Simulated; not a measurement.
Computed results, one entry a study.

**Simulated STM of Zr(0001)-c(4x2)-Ag, fcc site**

The cell holds 17 atoms: 16 Zr and 1 Ag. Its edges and angles: a = 6.460 Å, b = 5.595 Å, c = 27.396 Å, α = 90.0°, β = 90.0°, γ = 90.0°. Vacuum lies along c.

- method: plane-wave DFT, LDA, built-in PAW; Tersoff-Hamann images (and 1 further level or step)
- program: unnamed code
- settings of one run: cutoff 420 eV, 10×12×1 k-mesh, Fermi-Dirac occupations, smearing width 0.05 eV, surface Zr(0001)-c(4x2)-Ag, fcc site, biases (-0.2, -0.7, -1.5, 0.2, 0.7, 1.5) V, heights (3.5) Å, PAW set soft 2
- cost: 4 runs, 9.8 min in all on 4 threads of Intel Xeon Platinum 8488C (Sapphire Rapids), shared host (the runs of this entry)
- notes: The program’s warnings: k point list ram cut and xc potential rough in thin density. The in-plane cell was held at the value typed in, not relaxed. Spin-orbit coupling is left out, which matters for the bands of elements this heavy.
- work function: 4.23 eV
- filled states, sample bias -0.2 V, setpoint the mean density at 3.5 Å: corrugation 0.58 Å, highest over Ag
- filled states, sample bias -0.7 V, setpoint the mean density at 3.5 Å: corrugation 0.61 Å, highest over Ag
- filled states, sample bias -1.5 V, setpoint the mean density at 3.5 Å: corrugation 0.70 Å, highest over Ag
- empty states, sample bias +0.2 V, setpoint the mean density at 3.5 Å: corrugation 0.61 Å, highest over Ag
- empty states, sample bias +0.7 V, setpoint the mean density at 3.5 Å: corrugation 0.82 Å, highest over Ag
- empty states, sample bias +1.5 V, setpoint the mean density at 3.5 Å: corrugation 1.2 Å, highest over Ag

The bright spots lie over Ag in the filled states and over Ag in the empty states, with corrugations from 0.58 to 1.2 Å. Between 3 and 5 Å the density falls as exp(−2κz) with κ from 1.01 to 1.17 Å⁻¹, so the current drops by a factor of 7.6 to 10 per ångström.

[Hosts, paths, dates, database ids (printed as entryN), source tags and the programs' standing remarks are cut or masked in the printed files.]
